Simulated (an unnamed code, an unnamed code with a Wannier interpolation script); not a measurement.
**Settings in Wannier-interpolated G0W0: Te2Pt (1T monolayer)**

How do the Wannier model and the GW settings move the interpolated bands of Te2Pt (1T monolayer)?

Method: maximally localised Wannier functions, PBE, plane waves, PAW, in the unnamed code.

## 1. Set-up

The cell holds 3 atoms: 1 Pt and 2 Te. Cell: a = 4.027 Å, b = 4.027 Å, c = 28.700 Å, α = 90.0°, β = 90.0°, γ = 120.0°. Vacuum lies along c.

The structure was relaxed with PBE. The structure was generated from a model, not taken from a measurement. The runs that relaxed it are not among those shown. Spin-orbit coupling is left out unless a step names it. The default PAW set here is soft_2. Its files were made with PBE. The Coulomb interaction is cut off across the vacuum.

## 2. Wannier model on 12×12×1

Localised functions give a small Hamiltonian that interpolates between mesh points at no cost.

File input.yaml:

```yaml
crystal:
  lattice:
    - [4.0267572105, 0.0, 0.0]
    - [-2.0133786052, 3.4872740392, 0.0]
    - [0.0, 0.0, 28.7]
  atoms:
    - { symbol: Pt, position: [0.0, 0.0, 0.5] }
    - { symbol: Te, position: [0.3333333333, 0.6666666667, 0.5483293214] }
    - { symbol: Te, position: [0.6666666667, 0.3333333333, 0.4516706786] }
  periodic: [true, true, false]
kpoints:
  mp_grid: { grid: [6, 6, 1] }
hamiltonian:
  xc: pbe
scf:
  occupations: { method: fixed }
  n_extra_bands: 197
output:
  wannier:
    kmesh: [12, 12, 1]
    projections: [{ species: Pt, l: d, shell: 5 }, { species: Te, l: p, shell: 5 }]
    minimise: true
    write_hr: true
    seedname: w
    conv_tol: 1.0e-07
    max_iter: 4000
    disentanglement:
      window: [-11.03, -0.5]
      frozen_window: [-11.03, -3.5]
      conv_tol: 1.0e-08
```

On the command line:

```sh
$ dft run input.yaml --threads 8 --pin off --max-ram 18432MiB --backend cpu --events-out ev --progress --plain --runs-dir out
```

Numbers of over 12 decimals in the logs are rounded to 6 here.

Log:

```text
scf.n_extra_bands = 197 over 25 filled bands (N_el = 50.0): the run solves 222 bands
Engine: dft, x86_64-unknown-linux-gnu
Pseudopotentials: kind: paw
Pseudopotential: Pt, paw, valence charge 18, recommended cutoff 420 eV (normal), Pt.paw
Pseudopotential: Te, paw, valence charge 16, recommended cutoff 420 eV (normal), Te.paw
Functional definition: PBE
  parameter kappa = 0.804
  parameter beta = 0.066725
  exchange = pbe_x(kappa = kappa, mu = beta*pi^2/3)
  correlation = pbe_c(beta = beta)
Crystal: 3 atoms, lattice volume = 403.017 Å³
Basis set: ecut = 420 eV, 7907 PW (Γ)
Bands: 222, of which v1, the nominal top of the filled ones, is band 25 counted from 1 (24 counted from 0)
Symmetry: 12 space group operations
Space group: P-3m1 (ITA 164), of the structure as read, at distance tolerance 7.4e-5 Å
k-points: 7 of 36
Non-local potential: Pt, projectors of the file, l = 0: 3, l = 1: 2, l = 2: 2, l = 3: 1
Non-local potential: Te, projectors of the file, l = 0: 2, l = 1: 2, l = 2: 2, l = 3: 2
PAW form: soft (Blöchl's): semilocal exchange-correlation on the pseudo side does not see the compensation charge
PAW one-centre angular grid: Pt, 590 points (default); XC on 64 Gauss nodes
PAW one-centre angular grid: Te, 590 points (default); XC on 64 Gauss nodes
Initial density: superposition of atomic densities (neutral atoms: chi_scale 0, normalization atom), corrected by the library's trained network
Initial wavefunctions: pseudopotential atomic-orbital guess
Functional: x = pbe(κ = 0.804, μ = 0.219515), c = pbe(β = 0.066725)
SCF iter   1: F=—  HF=-26484.011531 eV  |F-HF|=—  |Δ(HF+E_count)|=         —  Δρ=1.63e-3  dr2=1.17e-2  ethr=1.77e-3  ⟨swp⟩=4.1  Hψ=5512  notcnv=0  defer=1357
preconditioner: auto → Resta (q_TF=auto, 1.927 Å⁻¹)  ε∞=1.1  [insulator: Δε(μ)=1.019 eV  Ē_g=29.962 eV  n_scr=58 (ndim 8)  ℏωp=8.7 eV  f_vac=0.764  ε∞_Penn≈1.1  vacuum switching on, ρ_ref=6.5e-2 e/Å³]
SCF iter   2: F=—  HF=-26484.011471 eV  |F-HF|=—  |Δ(HF+E_count)|=   6.02e-5  Δρ=1.43e-3  dr2=1.76e-2  ethr=2.33e-5  ⟨swp⟩=3.0  Hψ=1983  notcnv=0  defer=1365
SCF iter   3: F=—  HF=-26484.009004 eV  |F-HF|=—  |Δ(HF+E_count)|=   2.47e-3  Δρ=5.47e-4  dr2=1.80e-3  ethr=2.33e-5  ⟨swp⟩=2.7  Hψ=305  notcnv=0  defer=1365
SCF iter   4: F=—  HF=-26484.008987 eV  |F-HF|=—  |Δ(HF+E_count)|=   1.73e-5  Δρ=1.79e-4  dr2=5.84e-5  ethr=3.61e-6  ⟨swp⟩=2.9  Hψ=318  notcnv=0  defer=1365
SCF iter   5: F=—  HF=-26484.009197 eV  |F-HF|=—  |Δ(HF+E_count)|=   2.10e-4  Δρ=4.32e-5  dr2=3.09e-6  ethr=1.17e-7  ⟨swp⟩=2.3  Hψ=1265  notcnv=0  defer=1365
SCF iter   6: F=—  HF=-26484.009208 eV  |F-HF|=—  |Δ(HF+E_count)|=   1.12e-5  Δρ=7.94e-6  dr2=1.06e-7  ethr=6.18e-9  ⟨swp⟩=3.0  Hψ=445  notcnv=0  defer=1365
SCF iter   7: F=-26484.009208 eV  HF=-26484.009208 eV  |F-HF|=8.65e-9  |Δ(HF+E_count)|=   4.83e-7  Δρ=1.50e-6  dr2=4.21e-9  ethr=2.00e-10  ⟨swp⟩=25.9  Hψ=24262  notcnv=0
SCF 1 converged in 7 iterations: F = -26484.009208 eV  dr2 = 4.21e-9
[...]
NSCF: frozen V_eff on 22 k-points
the Wannier pass solved 22 of the 144 points of its mesh, and has the states at the others by symmetry: states obtained by the crystal's operations at points that were solved too leave a residual of 2.87e-12 eV (read by the count's bands and the next), within 1.11e-5 eV
SCF converged after 7 iterations
Free energy (F): -26484.009208 eV
Harris-Foulkes:  -26484.009208 eV  (|F-HF|=8.65e-9)
Internal energy: -26484.009208 eV  (E = F + TS)
E sigma→0 (E₀):  -26484.009208 eV
Fermi energy:    -4.797298 eV
--- Per-component energies (eV) ---
  E_band       = -1594.183152
  E_kinetic    = 998.423324
  E_local      = -97548.566701  (includes V_loc(G=0)·N_el)
  E_nonlocal   = -421.773883
  E_hartree    = 48468.985689
  E_xc         = -510.147377
  E_vxc        = -510.761764  (∫ρ·V_xc dr)
  E_paw        = -18779.166867  (= ΣΔE_a)
  E_vpaw       = -1049.475698  (= ΣTr[D̂ρ^β])
  E_aug_tail   = -0.000130  (compensation charges beyond the density's cutoff)
  E_ewald      = 41308.236736
  E_smearing   = -0.000000  (= −TS)
  E_closure    = -0.000000  (closes the sum)
  Σ components = -26484.009208   (vs F -26484.009208, Δ=0.00e0)
--- Band table (eV; the first three rows and the last of 7) ---
  k-point 0: bands = [... 21 lower, -6.6658, -5.4093, -4.7973, -4.7973, -2.4654, -2.4654, -0.9799, -0.7028, ... 193 higher]
  k-point 1: bands = [... 21 lower, -7.1721, -5.5232, -5.0937, -5.0358, -3.7994, -2.7484, -0.3405, -0.1986, ... 193 higher]
  k-point 2: bands = [... 21 lower, -7.5765, -6.7061, -6.0555, -5.7019, -3.5852, -2.7870, -1.3629, 0.4395 (0.4389°), ... 193 higher]
  k-point 6: bands = [... 21 lower, -7.8359, -7.2208, -6.4312, -6.4312, -3.6990, -3.6990, -0.3645, 1.8023, ... 193 higher]
  ° read free of the cell's end (the report's vacuum.weakly_bound_levels)
  °? not known for the slab's own: over its row's bound_up_to_ev there, or no deeper under its free states than its continued_xc_part_ev in size
Wannier search: line search 1 of at most 4000: gauge-dependent spread (as the search counts it) 1.2731756 Å², largest recent change 3.4e-1 Å² and fall left 9.0e-5 Å² against conv_tol 1.0e-7 Å², 0 stops escaped
```

Run time: 71 s. Hardware: 8 threads of Intel Xeon at 2.70GHz, shared host; peak memory 4.9 GiB; 8.6 min of CPU time.

Reading the cycles: dr2 is the Hartree energy of the density residual (eV), the measure of convergence; HF is the Harris–Foulkes estimate of the energy, which meets the free energy F at convergence.

Numbers from this step:

```
gauge-invariant spread     : 23.67 Å²
diagonal spread            : 0.01639 Å²
off-diagonal spread        : 1.255 Å²
total spread               : 24.94 Å²
least projectability       : 0.6517
localisation steps         : 73
disentanglement steps      : 58
r.m.s. interpolation error : 4.29e-4 eV
r.m.s. error near the gap  : 6.96e-4 eV
```

Near the gap the model misses directly solved bands by 0.7 meV r.m.s. and by 4 meV at most in the window tested. This tests the starting bands, not the corrections carried with them.

## 3. Wannier model on 6×6×1

input.yaml: that of step 2 with these lines changed.

```diff
@@ -19,3 +19,3 @@
   wannier:
-    kmesh: [12, 12, 1]
+    kmesh: [6, 6, 1]
     projections: [{ species: Pt, l: d, shell: 5 }, { species: Te, l: p, shell: 5 }]
```

Log:

```text
[...]
Crystal: 3 atoms, lattice volume = 403.017 Å³
Basis set: ecut = 420 eV, 7907 PW (Γ)
Bands: 222, of which v1, the nominal top of the filled ones, is band 25 counted from 1 (24 counted from 0)
Symmetry: 12 space group operations
[...]
k-points: 7 of 36
[...]
SCF iter   1: F=—  HF=-26484.011531 eV  |F-HF|=—  |Δ(HF+E_count)|=         —  Δρ=1.63e-3  dr2=1.17e-2  ethr=1.77e-3  ⟨swp⟩=4.1  Hψ=5512  notcnv=0  defer=1357
[...]
SCF iter   7: F=-26484.009208 eV  HF=-26484.009208 eV  |F-HF|=8.65e-9  |Δ(HF+E_count)|=   4.83e-7  Δρ=1.50e-6  dr2=4.21e-9  ethr=2.00e-10  ⟨swp⟩=25.9  Hψ=24262  notcnv=0
SCF 1 converged in 7 iterations: F = -26484.009208 eV  dr2 = 4.21e-9
[...]
NSCF: frozen V_eff on 10 k-points
[...]
SCF converged after 7 iterations
Free energy (F): -26484.009208 eV
[...]
Internal energy: -26484.009208 eV  (E = F + TS)
E sigma→0 (E₀):  -26484.009208 eV
Fermi energy:    -4.797298 eV
[...]
--- Band table (eV; the first three rows and the last of 7) ---
  k-point 0: bands = [... 21 lower, -6.6658, -5.4093, -4.7973, -4.7973, -2.4654, -2.4654, -0.9799, -0.7028, ... 193 higher]
  k-point 1: bands = [... 21 lower, -7.1721, -5.5232, -5.0937, -5.0358, -3.7994, -2.7484, -0.3405, -0.1986, ... 193 higher]
  k-point 2: bands = [... 21 lower, -7.5765, -6.7061, -6.0555, -5.7019, -3.5852, -2.7870, -1.3629, 0.4395 (0.4389°), ... 193 higher]
  k-point 6: bands = [... 21 lower, -7.8359, -7.2208, -6.4312, -6.4312, -3.6990, -3.6990, -0.3645, 1.8023, ... 193 higher]
  ° read free of the cell's end (the report's vacuum.weakly_bound_levels)
[...]
WARN: <dir> 14 periodic images of 14 elements of H(R) lie 4.88e-4 to 1.95e-3 Å beyond their element's nearest image, near the 9.77e-4 Å window within which an element is shared among its images; whether they share it moves the interpolated H(k) by 1.9e-2 eV (Frobenius norm, root mean square over the Brillouin zone); at the model's own mesh points H(k) does not change
```

It took 36 s on 8 threads; peak memory 3.2 GiB; 4.3 min of CPU time.

Numbers from this step:

| Item | Value |
| --- | --- |
| gauge-invariant spread | 22.31 Å² |
| diagonal spread | 0.01637 Å² |
| off-diagonal spread | 1.305 Å² |
| total spread | 23.64 Å² |
| least projectability | 0.6518 |
| localisation steps | 25 |
| disentanglement steps | 30 |
| r.m.s. interpolation error | 0.006743 eV |
| r.m.s. error near the gap | 0.01085 eV |

Near the gap the model misses directly solved bands by 10.8 meV r.m.s. and by 52 meV at most in the window tested. This tests the starting bands, not the corrections carried with them.

Frozen up to 1.30 eV; above it the model need not follow the bands. Electronic bands along the path, in eV, zero at the valence-band top; v1 is the highest filled band, c1 the lowest empty one:

```csv
point,v4,v3,v2,v1,c1,c2
Γ,-1.87,-0.61,0.00,0.00,2.33,2.33
halfway,-2.68,-1.25,-0.73,-0.43,0.79,1.98
M,-2.86,-2.53,-2.04,-1.58,1.70,2.08
halfway,-2.92,-2.75,-1.57,-1.55,1.24,1.56
K,-3.04,-2.42,-1.63,-1.63,1.10,1.10
halfway,-2.80,-1.34,-1.32,-0.29,1.06,1.33
Γ,-1.87,-0.61,0.00,0.00,2.33,2.33
```

The same for Kohn-Sham, solved directly:

```csv
point,v4,v3,v2,v1,c1,c2
Γ,-1.87,-0.61,0.00,0.00,2.33,2.33
M,-2.86,-2.53,-2.04,-1.58,1.68,2.08
K,-3.04,-2.42,-1.63,-1.63,1.10,1.10
Γ,-1.87,-0.61,0.00,0.00,2.33,2.33
```

## 4. A faulty Wannier input

input.yaml: that of step 3 with these lines changed.

```diff
@@ -25,3 +25,3 @@
     conv_tol: 1.0e-07
-    max_iter: 4000
+    max_iter: 3
     disentanglement:
```

Log:

```text
Error: invalid value for `output.wannier.max_iter`: must be ≥ 5; got 3
```

It took 0.09 s on 8 threads; peak memory 0.092 GiB.

The input was rejected at the start.

The program's message: “Error: invalid value for `output.wannier.max_iter`: must be ≥ 5; got 3”

The fault put into this input: too few iterations.

## 5. G0W0: 6×6×1 mesh, 654 empty bands, screening to 80 eV

Now the one-shot GW correction: screening in the RPA, then the self-energy of the levels asked for.

This step: G0W0 on PBE, plane waves, PAW.

input.yaml, the sections that differ from step 4:

```yaml
scf:
  occupations: { method: fixed }
gw:
  n_empty_bands: 654
  ecut_chi: 80.0
  qp_bands: [v9, c2]
  screening: { model: contour_deformation }
# crystal, kpoints, hamiltonian: as in step 4
# output: removed
```

Log:

```text
[...]
Crystal: 3 atoms, lattice volume = 403.017 Å³
Basis set: ecut = 420 eV, 7907 PW (Γ)
Bands: 30, of which v1, the nominal top of the filled ones, is band 25 counted from 1 (24 counted from 0)
Symmetry: 12 space group operations
[...]
k-points: 7 of 36
[...]
0    24     -4.7973   -16.0044     0.6567   -15.0317  0.6964    -5.1189    -5.1131  root
[...]
6    24     -6.4311   -23.4847     3.1196   -20.0887  0.6498    -6.7120    -6.7076  root
     6    25     -6.4311   -23.4847     3.1196   -20.0887  0.6498    -6.7120    -6.7076  root
     6    26     -3.6990   -14.0412    -2.8170   -17.1470  0.6869    -3.4049    -3.4103  root
     6    27     -3.6990   -14.0412    -2.8170   -17.1470  0.6869    -3.4049    -3.4103  root
[key lines of the parts left out:]
SCF converged after 7 iterations
Free energy (F): -26484.009208 eV
Fermi energy:    -4.797262 eV
```

Run time: 7 min. Hardware: 8 threads; peak memory 8 GiB; 46 min of CPU time.

The G0W0 gap on the mesh is 1.613 eV.

## 6. G0W0: 3×3×1 mesh, 654 empty bands, screening to 80 eV

input.yaml: that of step 5 with these lines changed.

```diff
@@ -11,3 +11,3 @@
 kpoints:
-  mp_grid: { grid: [6, 6, 1] }
+  mp_grid: { grid: [3, 3, 1] }
 hamiltonian:
```

Log:

```text
[...]
Crystal: 3 atoms, lattice volume = 403.017 Å³
Basis set: ecut = 420 eV, 7907 PW (Γ)
Bands: 30, of which v1, the nominal top of the filled ones, is band 25 counted from 1 (24 counted from 0)
Symmetry: 12 space group operations
[...]
k-points: 3 of 9
[...]
0    24     -4.6081   -16.2695     0.7855   -15.0418  0.7379    -5.0552    -5.0503  root
[...]
2    24     -6.2641   -23.5183     2.9760   -20.1245  0.7050    -6.6892    -6.6817  root
     2    25     -6.2641   -23.5183     2.9760   -20.1245  0.7050    -6.6892    -6.6817  root
     2    26     -3.5364   -14.0432    -2.7382   -17.1907  0.7317    -3.1223    -3.1271  root
     2    27     -3.5364   -14.0432    -2.7382   -17.1907  0.7317    -3.1223    -3.1271  root
[key lines of the parts left out:]
SCF converged after 7 iterations
Free energy (F): -26484.124612 eV
Fermi energy:    -4.608145 eV
```

Run time: 81 s. Hardware: 8 threads; peak memory 3.5 GiB.

The G0W0 gap on the mesh is 1.923 eV.

## 7. G0W0: 6×6×1 mesh, 304 empty bands, screening to 48 eV, plasmon pole

input.yaml, the sections that differ from step 6:

```yaml
kpoints:
  mp_grid: { grid: [6, 6, 1] }
gw:
  n_empty_bands: 304
  ecut_chi: 48
  qp_bands: [v9, c2]
  screening: { model: godby_needs }
# crystal, hamiltonian, scf: as in step 6
```

Log:

```text
[...]
Crystal: 3 atoms, lattice volume = 403.017 Å³
Basis set: ecut = 420 eV, 7907 PW (Γ)
Bands: 30, of which v1, the nominal top of the filled ones, is band 25 counted from 1 (24 counted from 0)
Symmetry: 12 space group operations
[...]
k-points: 7 of 36
[...]
0    24     -4.7973   -16.0044     0.9107   -15.0317  0.7845    -4.8592    -4.8592  root
[...]
6    24     -6.4311   -23.4847     3.2770   -20.0887  0.7679    -6.5503    -6.5502  root
     6    25     -6.4311   -23.4847     3.2770   -20.0887  0.7679    -6.5503    -6.5502  root
     6    26     -3.6990   -14.0412    -2.5500   -17.1470  0.7825    -3.1405    -3.1432  root
     6    27     -3.6990   -14.0412    -2.5500   -17.1470  0.7825    -3.1405    -3.1432  root
[key lines of the parts left out:]
SCF converged after 7 iterations
Free energy (F): -26484.009208 eV
Fermi energy:    -4.797262 eV
```

Elapsed: 1.9 min, on 8 threads; peak memory 3.2 GiB; 13 min of CPU time.

The G0W0 gap on the mesh is 1.632 eV.

## 8. Interpolated results

Times are wall times on 8 threads of Intel Xeon at 2.70GHz, shared host, good to a factor of about two.

```csv
GW mesh,empty bands,cutoff (eV),frequency,gap on mesh (eV),gap over zone (eV),direct gap (eV),valence width (eV),GW time
6×6×1,654,80,contour deformation,1.613,1.311,1.609,6.083,7 min
3×3×1,654,80,contour deformation,1.923,1.490,1.604,6.180,81 s
6×6×1,304,48,plasmon pole,1.632,1.301,1.687,6.406,1.9 min
```

## 9. Summary of results

| Item | Value |
| --- | --- |
| 6×6×1 mesh, 654 empty bands, screening to 80 eV | 1.31 eV |
| 3×3×1 mesh, 654 empty bands, screening to 80 eV | 1.49 eV |
| 6×6×1 mesh, 304 empty bands, screening to 48 eV, plasmon pole | 1.30 eV |

What this shows: The largest change, +0.18 eV in the gap over the zone, comes with 3×3×1 mesh, 654 empty bands, screening to 80 eV. The first run is a reference, not a converged one, and where a row moves several settings no single cause can be named. Rows on another GW mesh add that mesh's corrections to the bands of the one model. Coarser Wannier mesh (6×6×1): the miss near the gap goes from under 1 (the model on 12×12×1) to 11 meV and the total spread from 24.9 to 23.6 Å². With 3×3×1 mesh, 654 empty bands, screening to 80 eV the gap over the zone moves by +0.18 eV and that on the mesh by +0.31 eV. With 6×6×1 mesh, 304 empty bands, screening to 48 eV, plasmon pole the gap over the zone moves by −0.01 eV and that on the mesh by +0.02 eV. Gaps over the zone and on the mesh differ where an edge lies off the mesh, or where a GW run starts from another density: the starting gap over the zone is 0.767 eV, on the GW meshes it is 0.998 eV and 1.072 eV. The runs have no spin polarisation. For a closed low-spin shell that is the natural state; where a d or f shell is open it is a constraint, and the gap is then not the crystal's own. With d states at the gap, one-shot GW leans hard on its start. The many-body steps are scalar-relativistic: spin-orbit coupling is not in them.

[Paths, hosts, dates, memory and timing lines, banners, echoed tables and standing remarks are left out of the program output.]

[Logs are printed without paths, hosts, clocks, repeated set-up lines and the standing remarks that a program may print on its own settings, such as how far it seeks lower states.]

[Runs of the session that timed out or met a known fault of the program may be left out.]

[Hosts, paths, dates, database ids (printed as entryN), source tags and the programs' standing remarks are cut or masked in the printed files.]
